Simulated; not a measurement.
The compound is NiO2 (1T sheet).

The cell holds 3 atoms: 1 Ni and 2 O. Its edges and angles: a = 2.784 Å, b = 2.784 Å, c = 28.628 Å, α = 90.0°, β = 90.0°, γ = 120.0°. Vacuum lies along c.

```xyz
3
Lattice="0.0000 1.9683 1.9683 1.9683 -1.9683 0.0000 16.5284 16.5284 -16.5284" Properties=species:S:1:pos:R:3
Ni    5.3157    5.3157   -5.3157
O     7.1666    5.1984   -5.1984
O     5.4330    5.4330   -3.4647
```

The structure was relaxed with PBEsol. The structure was generated from a model, not taken from a measurement. The runs that relaxed it are not among those shown. The program's search for lower electronic states was switched off, so nothing shows that the state found is the lowest. PAW set soft_2, made with PBE.

A constrained-RPA run (non-magnetic PBEsol; Ni d + anion p, bands v9 to c2, 6×6×1 mesh, medium accuracy) builds 11 functions on bands 9.2 eV wide, with 18.0 electrons in the window. The bare on-site interaction is 27.5 eV and the bare J 0.97 eV.

Q: What U and J survive the screening?

On the Ni d shell, U = 13.91 eV (51 % of the bare value), U′ = 12.28 eV, J = 0.82 eV.

The parent state is non-magnetic and the interaction static (zero frequency); U depends on the window and the orbitals, so it belongs to this model alone. A window that holds the anion p bands defines a model with explicit ligands; its U belongs to that model and is not the U of DFT+U.

Run time: 5.4 min on 4 threads of Arm Neoverse V2, shared host (SCF and constrained RPA, PBEsol, NiO2, 3 atoms, k-mesh 12×12×1, cutoff 420 eV, screening k-mesh 6×6×1).

[Paths, hosts, dates, memory and timing lines, banners, echoed tables and standing remarks are left out of the program output.]

[Logs are printed without paths, hosts, clocks, repeated set-up lines and the standing remarks that a program may print on its own settings, such as how far it seeks lower states.]

[Runs of the session that timed out or met a known fault of the program may be left out.]

[Hosts, paths, dates, database ids (printed as entryN), source tags and the programs' standing remarks are cut or masked in the printed files.]
